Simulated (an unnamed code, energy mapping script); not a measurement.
# NaCrO2 in the alpha-NaFeO2 structure: exchange couplings from total energies, part 3 of 3

How strongly do the moments of NaCrO2 in the alpha-NaFeO2 structure couple under PBEsol+U (4.2 eV)? The plan is to run several orders and fit a Heisenberg model.

PBEsol with U = 4.2 eV on Cr d, ortho-atomic projectors, occupation width 0.3 eV, low accuracy preset; plane waves, U on orthogonalised atomic orbitals unless named otherwise, collinear spin, no spin–orbit coupling.

So far. Step 9 (Order 7: parallel, cell D of 8 atoms): The run ends ferromagnetic. For each magnetic atom its energy differs from the parallel run of the first cell by 0.10 meV, an error that one common reference would have brought in. Step 10 (Compensated +− start in cell D (8 atoms)): The run ends antiferromagnetic, 0.10 meV a magnetic atom above the parallel order of its cell (energies taken at zero occupation width, not the printed F).

## 11. Parallel start in cell E (12 atoms)

The parallel order again, as the reference for this cell.

File input.yaml:

```yaml
crystal:
  lattice:
    - [-4.515760143, -2.607175334, 0.0]
    - [-4.515760143, 2.607175334, 0.0]
    - [-1.505253381, -0.869058445, -5.275510438]
  atoms:
    - { symbol: Na, position: [0.666666667, 0.666666667, 0.0] }
    - { symbol: Na, position: [0.333333333, 0.333333333, 0.0] }
    - { symbol: Na, position: [0.0, 0.0, 0.0] }
    - { symbol: Cr, position: [0.166666667, 0.666666667, 0.5], spin: 3.0 }
    - { symbol: Cr, position: [0.833333333, 0.333333333, 0.5], spin: 3.0 }
    - { symbol: Cr, position: [0.5, 0.0, 0.5], spin: 3.0 }
    - { symbol: O, position: [0.899590072, 0.666666667, 0.301229785] }
    - { symbol: O, position: [0.566256738, 0.333333333, 0.301229785] }
    - { symbol: O, position: [0.232923405, 0.0, 0.301229785] }
    - { symbol: O, position: [0.433743262, 0.666666667, 0.698770215] }
    - { symbol: O, position: [0.100409928, 0.333333333, 0.698770215] }
    - { symbol: O, position: [0.767076595, 0.0, 0.698770215] }
magnetization:
  spin_polarized: true
kpoints:
  mp_grid: { grid: [6, 6, 5] }
hamiltonian:
  xc: pbesol
  hubbard:
    sites:
      - { species: Cr, l: d, u_eff: 4.2 }
      - { site: 3, l: d, u_eff: 4.2, starting_ns: [{ spin: up, occupation_matrix: cr2_major }, { spin: down, occupation_matrix: cr2_minor }] }
      - { site: 4, l: d, u_eff: 4.2, starting_ns: [{ spin: up, occupation_matrix: cr2_major }, { spin: down, occupation_matrix: cr2_minor }] }
      - { site: 5, l: d, u_eff: 4.2, starting_ns: [{ spin: up, occupation_matrix: cr2_major }, { spin: down, occupation_matrix: cr2_minor }] }
    projectors: ortho-atomic
    occupation_matrices:
      cr2_major:
        matrix:
          - [0.991, 0.0, 0.0, 0.0, 0.0]
          - [0.0, 0.595, 0.0, 0.0, 0.31]
          - [0.0, 0.0, 0.595, 0.31, 0.0]
          - [0.0, 0.0, 0.31, 0.747, 0.0]
          - [0.0, 0.31, 0.0, 0.0, 0.747]
      cr2_minor:
        matrix:
          - [0.074, 0.0, 0.0, 0.0, 0.0]
          - [0.0, 0.162, 0.0, 0.0, -0.07]
          - [0.0, 0.0, 0.162, -0.07, 0.0]
          - [0.0, 0.0, -0.07, 0.137, 0.0]
          - [0.0, -0.07, 0.0, 0.0, 0.137]
scf:
  occupations: { method: fermi_dirac, width: 0.3 }
output:
  eigenvalues: true
accuracy: low
```

The run is started by

```sh
dft run input.yaml --threads 4 --pin off --max-ram 8192MiB --backend cpu --events-out ev --progress --plain --runs-dir out
```

Numbers of over 12 decimals in the logs are rounded to 6 here.

The program printed:

```text
[...]
Crystal: 12 atoms, lattice volume = 124.221 Å³
Basis set: ecut = 420 eV, 2417 PW (Γ)
Bands: 73, of which v1, the nominal top of the filled ones, is band 53 counted from 1 (52 counted from 0)
Symmetry: 12 space group operations
[...]
k-points: 55 of 180
[...]
Starting moments: Σ|m| = 9 μB on 3 of 12 sites
[...]
k-point 0 ↑: bands = [... 49 lower, 7.8125, 8.0701, 8.0701, 8.4467, 8.4467, 8.4740, 8.4740, 8.5313, ... 16 higher]
  k-point 1 ↑: bands = [... 49 lower, 7.3082, 8.0469, 8.0469, 8.4476, 8.4476, 8.4730, 8.4730, 8.6702, ... 16 higher]
  k-point 2 ↑: bands = [... 49 lower, 7.0658, 8.0094, 8.0094, 8.4469, 8.4469, 8.4735, 8.4735, 8.7340, ... 16 higher]
  k-point 54 ↓: bands = [... 49 lower, 13.2421, 13.3532, 13.9229, 14.0731, 14.0790, 14.2517, 14.2557, 14.3180, ... 16 higher]
Occupation matrices written to <dir>
[key lines of the parts left out:]
SCF converged after 14 iterations
Magnetization: 8.9999 μB (56.9999 up, 48.0001 down)
Free energy (F): -17840.935967 eV
Fermi energy:    10.465688 eV
```

Run time: 24 s. Hardware: 4 threads of Arm Neoverse V2, shared host; peak memory 1.1 GiB; 92 s of CPU time.

The run ends ferromagnetic. For each magnetic atom its energy differs from the parallel run of the first cell by 0.08 meV, an error that one common reference would have brought in.

## 12. Run 10 (uncompensated ++−; cell E, 12 atoms)

This order reverses 4 of the 6 neighbours at 3.01 Å, 0 of the 6 neighbours at 5.21 Å and 2.67 of the 6 neighbours at 5.55 Å, counted for an average magnetic atom.

Changes to input.yaml since step 11:

```diff
@@ -11,3 +11,3 @@
     - { symbol: Cr, position: [0.833333333, 0.333333333, 0.5], spin: 3.0 }
-    - { symbol: Cr, position: [0.5, 0.0, 0.5], spin: 3.0 }
+    - { symbol: Cr, position: [0.5, 0.0, 0.5], spin: -3.0 }
     - { symbol: O, position: [0.899590072, 0.666666667, 0.301229785] }
@@ -29,3 +29,3 @@
       - { site: 4, l: d, u_eff: 4.2, starting_ns: [{ spin: up, occupation_matrix: cr2_major }, { spin: down, occupation_matrix: cr2_minor }] }
-      - { site: 5, l: d, u_eff: 4.2, starting_ns: [{ spin: up, occupation_matrix: cr2_major }, { spin: down, occupation_matrix: cr2_minor }] }
+      - { site: 5, l: d, u_eff: 4.2, starting_ns: [{ spin: up, occupation_matrix: cr2_minor }, { spin: down, occupation_matrix: cr2_major }] }
     projectors: ortho-atomic
```

The program printed:

```text
[...]
Crystal: 12 atoms, lattice volume = 124.221 Å³
Basis set: ecut = 420 eV, 2417 PW (Γ)
Bands: 73, of which v1, the nominal top of the filled ones, is band 53 counted from 1 (52 counted from 0)
Symmetry: 4 space group operations
[...]
k-points: 55 of 180
[...]
Starting moments: Σ|m| = 9 μB on 3 of 12 sites
[...]
k-point 1 ↑: bands = [... 49 lower, 8.0232, 8.0233, 8.2579, 8.4466, 8.4545, 12.4565, 12.4777, 12.6076, ... 16 higher]
  k-point 2 ↑: bands = [... 49 lower, 7.9859, 7.9859, 8.3041, 8.4396, 8.4608, 12.4392, 12.4992, 12.6135, ... 16 higher]
  k-point 54 ↓: bands = [... 49 lower, 8.2803, 8.3340, 12.3566, 12.4049, 13.4576, 13.6214, 13.6936, 14.0506, ... 16 higher]
Occupation matrices written to <dir>
[key lines of the parts left out:]
SCF converged after 13 iterations
Magnetization: 2.9991 μB (53.9996 up, 51.0004 down)
Free energy (F): -17840.927347 eV
Fermi energy:    10.399137 eV
```

It took 20 s on 4 threads; peak memory 1.1 GiB; 80 s of CPU time.

The run ends ferrimagnetic, 1.89 meV a magnetic atom above the parallel order of its cell (energies taken at zero occupation width, not the printed F).

## 13. From energies to couplings

Each energy difference is a sum of couplings weighted by the pairs that the order reverses. A few near shells are fitted to the differences by least squares. Energies are those extrapolated to zero occupation width, not the free energies F.

The orders that converged (zero: parallel moments in the same cell):

```csv
order,atoms,energy (meV a magnetic atom),moments (μB),moments kept as typed,"opposed neighbours at 3.01, 5.21, 5.55 Å"
parallel in cell A,8,0.00,2.54,yes,"0, 0, 0"
compensated +− in cell A,8,4.15,2.50,yes,"4, 4, 4"
parallel in cell B,12,0.00,2.54,yes,"0, 0, 0"
uncompensated ++− in cell B,12,1.75,2.50 to 2.52,yes,"2.67, 4, 2.67"
parallel in cell C,8,0.00,2.54,yes,"0, 0, 0"
compensated +− in cell C,8,3.82,2.50,yes,"4, 4, 2"
parallel in cell D,8,0.00,2.54,yes,"0, 0, 0"
compensated +− in cell D,8,0.10,2.54,yes,"0, 0, 6"
parallel in cell E,12,0.00,2.54,yes,"0, 0, 0"
uncompensated ++− in cell E,12,1.89,2.49 to 2.51,yes,"4, 0, 2.67"
```

Fitted to E = −Σ J e·e over ordered pairs of unit vectors (J > 0 favours parallel moments):

```csv
pair,distance (Å),neighbours,J (meV)
Cr–Cr,3.01,6,0.430
Cr–Cr,5.21,6,0.0582
Cr–Cr,5.55,6,0.0125
Cr–Cr,6.02,6,-0.202
```

A numerical setting here is looser than careful runs use (occupation width 0.3 eV and low accuracy preset); how much that matters here was not tested apart from the other changes.

[Logs and program files are shortened in this print: banners, set-up blocks, solver, clock and traceback lines can be left out without a mark of their own.]

[Logs are printed without paths, hosts, clocks, repeated set-up lines and the standing remarks that a program may print on its own settings, such as how far it seeks lower states.]

[Hosts, paths, dates, database ids (printed as entryN), source tags and the programs' standing remarks are cut or masked in the printed files.]

[Where a cell is said to come from a database of computed structures, the database is the Materials Project.]
